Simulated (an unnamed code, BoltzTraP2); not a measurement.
**CaCeS3 (invented, perovskite type): deformation potentials from strained cells**

What does a small strain do to the gap and valleys of CaCeS3 (invented, perovskite type)? The cell was relaxed beforehand at this level; its volume lies 12.1 % under that of the starting entry.

Method: DFT PBEsol, scalar-relativistic, plane waves, PAW, in the unnamed code.

## Step 1: The structure

The structure is cubic, space group Pm-3m (No. 221). Conventional cell: a = 5.191 Å, b = 5.191 Å, c = 5.191 Å, α = 90.00°, β = 90.00°, γ = 90.00°. Ca has 12 S at 3.67 Å nearest. Ce has 6 S at 2.60 Å nearest. Nearest to S lie 2 Ce at 2.60 Å and 4 Ca at 3.67 Å. Farther neighbours and most contacts between anions are not listed.

## Step 2: Tighter thresholds

The runs that follow take small differences, which need a base closer to rest than an ordinary relaxation gives.

Input file input.yaml:

```yaml
crystal:
  lattice:
    - [5.191112022, 0.0, 0.0]
    - [0.0, 5.191112022, 0.0]
    - [0.0, 0.0, 5.191112022]
  atoms:
    - { symbol: Ca, position: [0.0, 0.0, 0.0] }
    - { symbol: Ce, position: [0.5, 0.5, 0.5] }
    - { symbol: S, position: [0.5, 0.5, 0.0] }
    - { symbol: S, position: [0.5, 0.0, 0.5] }
    - { symbol: S, position: [0.0, 0.5, 0.5] }
kpoints:
  mp_grid: { grid: [6, 6, 6] }
hamiltonian:
  xc: pbesol
scf:
  occupations: { method: fixed }
output:
  forces: true
  stress: true
  eigenvalues: true
relax:
  adjacent_minimum: "off"
  f_tol: 0.001
  max_steps: 60
  cell: { stress_tol: 0.01 }
```

Started as:

```bash
$ dft run input.yaml --threads 4 --pin off --max-ram 9216MiB --backend cpu --events-out ev --progress --plain --runs-dir out
```

Numbers of over 12 decimals in the logs are rounded to 6 here.

The log of the run:

```text
Engine: dft, aarch64-unknown-linux-gnu
Pseudopotentials: kind: paw
Pseudopotential: Ca, paw, valence charge 10, recommended cutoff 420 eV (normal), Ca.paw
Pseudopotential: Ce, paw, valence charge 12, recommended cutoff 420 eV (normal), Ce.paw
Pseudopotential: S, paw, valence charge 6, recommended cutoff 420 eV (normal), S.paw
Functional definition: PBEsol
  exchange = pbesol_x
[...]
cell:  # Å, volume = 139.8882 Å³
    - [5.191112022, 0.0, 0.0]
    - [0.0, 5.191112022, 0.0]
    - [0.0, 0.0, 5.191112022]
  atoms:
    - { symbol: Ca, position: [0.0, 0.0, 0.0] }
    - { symbol: Ce, position: [0.5, 0.5, 0.5] }
    - { symbol: S, position: [0.5, 0.5, 0.0] }
    - { symbol: S, position: [0.5, 0.0, 0.5] }
    - { symbol: S, position: [0.0, 0.5, 0.5] }
[key lines of the parts left out:]
SCF converged after 7 iterations
Free energy (F): -10940.569384 eV
Fermi energy:    6.001441 eV
P = ⅓ Tr σ = -0.0064 GPa (-0.064 kbar)
```

Elapsed: 2.9 s, on 4 threads of Arm Neoverse V2, shared host; peak memory 0.46 GiB.

Little changed from the start: no atom moved by 0.005 Å and no cell edge by 0.1 %.

This step gave:

```yaml
free_energy: -10940.5694 eV
pressure: -0.006426 GPa
energy_per_atom: -2188.1139 eV
volume_per_atom: 27.98 Å³
vbm_k: -0.5, -0.5, -0.5
cbm_k: -0.5, -0.5, -0.5
gap_on_the_ground_state_mesh: 0.9626 eV
direct_gap_on_the_ground_state_mesh: 0.9626 eV
```

## Step 3: Effective masses

The curvature is taken from levels at small steps around each extremum, in 13 directions and at two step lengths.

input.yaml, the sections that differ from step 2:

```yaml
scf:
  occupations: { method: gaussian, width: 0.01 }
  n_extra_bands: 11
output:
  eigenvalues: true
  eigenstates:
    kpoints:
      - [-0.5, -0.5, -0.5]
      - [-0.493390471, -0.5, -0.5]
      - [-0.5, -0.493390471, -0.5]
      - [-0.5, -0.5, -0.493390471]
      - [-0.495326357, -0.495326357, -0.5]
      - [-0.495326357, -0.504673643, -0.5]
      - [-0.495326357, -0.5, -0.495326357]
      - [-0.495326357, -0.5, -0.504673643]
      [... 98 more points cut here ...]
checkpoint:
  read: start.run
  write: ck
  compress: false
  write_wavefunctions: false
  write_every: 100000
# crystal, kpoints, hamiltonian: as in step 2
# relax: removed
```

The log of the run:

```text
Warning: checkpoint.read: basis.xc_grid differs: saved 2, current 1 (points along each axis for each point of the dense box; where the key is left out runs that use forces, runs that use the stress, dielectric runs by a finite field, finite-displacement phonons, runs of phonons.displacement_patterns under a GGA or a meta-GGA, phonons by method: dfpt, dielectric runs by the response, runs on support functions, runs on [...]
[...]
--- Band table (eV; the first three rows and the last of 20) ---
  k-point 0: bands = [... 16 lower, 4.7462, 5.3821, 5.3821, 5.3821, 7.1930, 7.4452, 7.5831, 7.5831, ... 7 higher]
  k-point 1: bands = [... 16 lower, 4.6128, 4.7857, 5.3746, 5.3746, 7.1805, 7.3501, 7.3501, 7.5393, ... 7 higher]
  k-point 2: bands = [... 16 lower, 4.3581, 4.3795, 5.3689, 5.3689, 7.1621, 7.2628, 7.2628, 7.4993, ... 7 higher]
  k-point 19: bands = [... 16 lower, 2.8672, 6.0014, 6.0014, 6.0014, 6.9640, 7.1093, 7.1093, 7.1093, ... 7 higher]
[key lines of the parts left out:]
SCF converged after 7 iterations
Free energy (F): -10940.569495 eV
Fermi energy:    6.482798 eV
```

Run time: 4.9 s. Hardware: 4 threads; peak memory 0.52 GiB; 18 s of CPU time.

This step gave:

* free energy: -10940.5695 eV
* gap: 0.9626 eV
* least direct gap at the extrema: 0.9626 eV

Principal masses from central differences at 0.008 and 0.03 1/Å; none where several bands meet, where no mass tensor could be fitted or where the gap at the point is too small for a parabola. Band extrema:

```csv
band,point,k1,k2,k3,valleys in the zone,degeneracy,E - E_VBM (eV),direct gap there (eV),m1 (m_e),m2 (m_e),m3 (m_e),DOS mass of one valley (m_e),conductivity mass (m_e),non-parabolicity (1/eV)
conduction,R,-0.5,-0.5,-0.5,1,1,0.9626,0.9626,1.88,1.88,1.88,1.88,1.88,-
valence,R,-0.5,-0.5,-0.5,1,3,0,0.9626,-,-,-,-,-,-
```

The refined gap is 0.963 eV, within a few meV of the value on the ground-state mesh. The valence top is threefold here, which spin–orbit coupling would split.

## Step 4: Strained cell: uniform, +0.5 %

Uniform scaling of the cell gives the volume potentials and the stiffness against it.

The cell differs from the one that the last finished run ended in (a 5.191 → 5.217 Å, b 5.191 → 5.217 Å, c 5.191 → 5.217 Å).

Input file input.yaml:

```yaml
crystal:
  lattice:
    - [5.2170675821, 0.0, 0.0]
    - [0.0, 5.2170675821, 0.0]
    - [0.0, 0.0, 5.2170675821]
  atoms:
    - { symbol: Ca, position: [0.0, 0.0, 0.0] }
    - { symbol: Ce, position: [0.5, 0.5, 0.5] }
    - { symbol: S, position: [0.5, 0.5, 0.0] }
    - { symbol: S, position: [0.5, 0.0, 0.5] }
    - { symbol: S, position: [0.0, 0.5, 0.5] }
kpoints:
  mp_grid: { grid: [4, 4, 4] }
hamiltonian:
  xc: pbesol
scf:
  occupations: { method: gaussian, width: 0.01 }
  n_extra_bands: 9
output:
  forces: true
  stress: true
  eigenvalues: true
  eigenstates: { kpoints: [[0.5, 0.5, 0.5], [0.5, 0.5, 0.5]] }
  write_potential: true
  volumetric_format: npy
```

The log of the run:

```text
[...]
Crystal: 5 atoms, lattice volume = 141.997 Å³
Basis set: ecut = 420 eV, 2801 PW (Γ), exchange–correlation on 72×72×72 points (8 copies of the dense FFT grid, shifted against one another)
Bands: 29, of which v1, the nominal top of the filled ones, is band 20 counted from 1 (19 counted from 0)
Symmetry: 48 space group operations
[...]
k-points: 10 of 64
[...]
k-point 0: bands = [... 16 lower, 4.6184, 5.2050, 5.2050, 5.2050, 6.9943, 7.2631, 7.3771, 7.3771, ... 5 higher]
  k-point 1: bands = [... 16 lower, 4.3385, 4.3712, 5.1924, 5.1924, 6.9740, 7.1023, 7.1023, 7.3129, ... 5 higher]
  k-point 2: bands = [... 16 lower, 4.1485, 4.1610, 5.1888, 5.1888, 6.9592, 7.0477, 7.0477, 7.2836, ... 5 higher]
  k-point 9: bands = [... 16 lower, 2.7324, 5.8463, 5.8463, 5.8463, 6.7840, 6.9239, 6.9239, 6.9239, ... 5 higher]
[key lines of the parts left out:]
SCF converged after 7 iterations
Free energy (F): -10940.567925 eV
Fermi energy:    6.315178 eV
P = ⅓ Tr σ = -0.8993 GPa (-8.993 kbar)
```

Run time: 1.2 s. Hardware: 4 threads; peak memory 0.43 GiB; 3.9 s of CPU time.

A gap read on the k-mesh alone can miss the band edges.

From the run's Fermi level; bands 1 to 20 are filled. Levels at the listed points:

```csv
k1,k2,k3,band 18 (eV),band 19 (eV),band 20 (eV),band 21 (eV),band 22 (eV),band 23 (eV)
0.5,0.5,0.5,-0.4689,-0.4689,-0.4689,0.4688,0.6087,0.6087
0.5,0.5,0.5,-0.4689,-0.4689,-0.4689,0.4688,0.6087,0.6087
```

The pressure is -0.90 GPa.

## Step 5: Strained cell: uniform, -0.5 %

The opposite sign, so that central differences cancel the even orders.

The cell differs from the one that the last finished run ended in (a 5.217 → 5.165 Å, b 5.217 → 5.165 Å, c 5.217 → 5.165 Å).

input.yaml, as its differences from that of step 4:

```diff
@@ -2,5 +2,5 @@
   lattice:
-    - [5.2170675821, 0.0, 0.0]
-    - [0.0, 5.2170675821, 0.0]
-    - [0.0, 0.0, 5.2170675821]
+    - [5.1651564619, 0.0, 0.0]
+    - [0.0, 5.1651564619, 0.0]
+    - [0.0, 0.0, 5.1651564619]
   atoms:
```

The log of the run:

```text
[...]
Crystal: 5 atoms, lattice volume = 137.800 Å³
Basis set: ecut = 420 eV, 2721 PW (Γ), exchange–correlation on 72×72×72 points (8 copies of the dense FFT grid, shifted against one another)
Bands: 29, of which v1, the nominal top of the filled ones, is band 20 counted from 1 (19 counted from 0)
Symmetry: 48 space group operations
[...]
k-points: 10 of 64
[...]
k-point 0: bands = [... 16 lower, 4.8788, 5.5678, 5.5678, 5.5678, 7.4121, 7.6318, 7.8110, 7.8110, ... 5 higher]
  k-point 1: bands = [... 16 lower, 4.5894, 4.6158, 5.5578, 5.5578, 7.3864, 7.5031, 7.5031, 7.7385, ... 5 higher]
  k-point 2: bands = [... 16 lower, 4.4084, 4.4084, 5.5555, 5.5555, 7.3701, 7.4597, 7.4597, 7.7113, ... 5 higher]
  k-point 9: bands = [... 16 lower, 3.0138, 6.1613, 6.1613, 6.1613, 7.1585, 7.3141, 7.3141, 7.3141, ... 5 higher]
[key lines of the parts left out:]
SCF converged after 6 iterations
Free energy (F): -10940.568471 eV
Fermi energy:    6.659954 eV
P = ⅓ Tr σ = 0.9044 GPa (9.044 kbar)
```

Wall time 1 s (4 threads); peak memory 0.43 GiB.

From the run's Fermi level; bands 1 to 20 are filled. Levels at the listed points:

```csv
k1,k2,k3,band 18 (eV),band 19 (eV),band 20 (eV),band 21 (eV),band 22 (eV),band 23 (eV)
0.5,0.5,0.5,-0.4986,-0.4986,-0.4986,0.4985,0.6542,0.6542
0.5,0.5,0.5,-0.4986,-0.4986,-0.4986,0.4985,0.6542,0.6542
```

The pressure is 0.90 GPa.

The run ends at a pressure of 0.90 GPa.

## Step 6: Strained cell: along z, +0.5 %

A stretch along z lowers the symmetry: it can split degenerate edges and shift valleys on the z axis against those on x and y.

The cell differs from the one that the last finished run ended in (a 5.165 → 5.191 Å, b 5.165 → 5.191 Å, c 5.165 → 5.217 Å).

input.yaml, as its differences from that of step 5:

```diff
@@ -2,5 +2,5 @@
   lattice:
-    - [5.1651564619, 0.0, 0.0]
-    - [0.0, 5.1651564619, 0.0]
-    - [0.0, 0.0, 5.1651564619]
+    - [5.191112022, 0.0, 0.0]
+    - [0.0, 5.191112022, 0.0]
+    - [0.0, 0.0, 5.2170675821]
   atoms:
```

The log of the run:

```text
[...]
Crystal: 5 atoms, lattice volume = 140.588 Å³
Basis set: ecut = 420 eV, 2777 PW (Γ), exchange–correlation on 72×72×72 points (8 copies of the dense FFT grid, shifted against one another)
Bands: 29, of which v1, the nominal top of the filled ones, is band 20 counted from 1 (19 counted from 0)
Symmetry: 16 space group operations
[...]
k-points: 18 of 64
[...]
k-point 0: bands = [... 16 lower, 4.7085, 5.3137, 5.3289, 5.3289, 7.1316, 7.3843, 7.5176, 7.5176, ... 5 higher]
  k-point 1: bands = [... 16 lower, 4.4263, 4.4484, 5.3171, 5.3171, 7.1102, 7.2350, 7.2350, 7.4562, ... 5 higher]
  k-point 2: bands = [... 16 lower, 4.2369, 4.2382, 5.3138, 5.3138, 7.0952, 7.1841, 7.1841, 7.4221, ... 5 higher]
  k-point 17: bands = [... 16 lower, 2.8326, 5.9454, 5.9454, 5.9585, 6.9078, 7.0524, 7.0524, 7.0526, ... 5 higher]
[key lines of the parts left out:]
SCF converged after 7 iterations
Free energy (F): -10940.572603 eV
Fermi energy:    6.433172 eV
P = ⅓ Tr σ = -0.3219 GPa (-3.219 kbar)
```

Wall time 1.6 s (4 threads); peak memory 0.46 GiB; 5.7 s of CPU time.

From the run's Fermi level; bands 1 to 20 are filled. Levels at the listed points:

```csv
k1,k2,k3,band 18 (eV),band 19 (eV),band 20 (eV),band 21 (eV),band 22 (eV),band 23 (eV)
0.5,0.5,0.5,-0.4878,-0.4878,-0.4746,0.4746,0.6192,0.6192
0.5,0.5,0.5,-0.4878,-0.4878,-0.4746,0.4746,0.6192,0.6192
```

At this level the gap is 0.95 eV on the k-mesh of the self-consistent run, which can miss the band edges.

## Step 7: Strained cell: along z, -0.5 %

The same strain reversed: the difference of the two runs gives the linear term.

The cell differs from the one that the last finished run ended in (c 5.217 → 5.165 Å).

input.yaml, as its differences from that of step 6:

```diff
@@ -4,3 +4,3 @@
     - [0.0, 5.191112022, 0.0]
-    - [0.0, 0.0, 5.2170675821]
+    - [0.0, 0.0, 5.1651564619]
   atoms:
```

The log of the run:

```text
[...]
Crystal: 5 atoms, lattice volume = 139.189 Å³
Basis set: ecut = 420 eV, 2737 PW (Γ), exchange–correlation on 72×72×72 points (8 copies of the dense FFT grid, shifted against one another)
Bands: 29, of which v1, the nominal top of the filled ones, is band 20 counted from 1 (19 counted from 0)
Symmetry: 16 space group operations
[...]
k-points: 18 of 64
[...]
k-point 0: bands = [... 16 lower, 4.7998, 5.4392, 5.4392, 5.4558, 7.2709, 7.5072, 7.6602, 7.6662, ... 5 higher]
  k-point 1: bands = [... 16 lower, 4.4996, 4.5369, 5.4283, 5.4283, 7.2466, 7.3675, 7.3675, 7.5914, ... 5 higher]
  k-point 2: bands = [... 16 lower, 4.3181, 4.3181, 5.4257, 5.4257, 7.2305, 7.3196, 7.3196, 7.5645, ... 5 higher]
  k-point 17: bands = [... 16 lower, 2.9181, 6.0463, 6.0590, 6.0590, 7.0326, 7.1823, 7.1826, 7.1826, ... 5 higher]
[key lines of the parts left out:]
SCF converged after 6 iterations
Free energy (F): -10940.572797 eV
Fermi energy:    6.545843 eV
P = ⅓ Tr σ = 0.2791 GPa (2.791 kbar)
```

It took 1.5 s on 4 threads; peak memory 0.46 GiB.

From the run's Fermi level; bands 1 to 20 are filled. Levels at the listed points:

```csv
k1,k2,k3,band 18 (eV),band 19 (eV),band 20 (eV),band 21 (eV),band 22 (eV),band 23 (eV)
0.5,0.5,0.5,-0.4996,-0.4869,-0.4869,0.4868,0.6364,0.6367
0.5,0.5,0.5,-0.4996,-0.4869,-0.4869,0.4868,0.6364,0.6367
```

The run ends at a pressure of 0.28 GPa.

(Part 1 of 2 ends here.)

[Launcher and loader lines and one remark on files are left out of these logs.]

[Logs are printed without paths, hosts, clocks, repeated set-up lines and the standing remarks that a program may print on its own settings, such as how far it seeks lower states.]

[Hosts, paths, dates, database ids (printed as entryN), source tags and the programs' standing remarks are cut or masked in the printed files.]
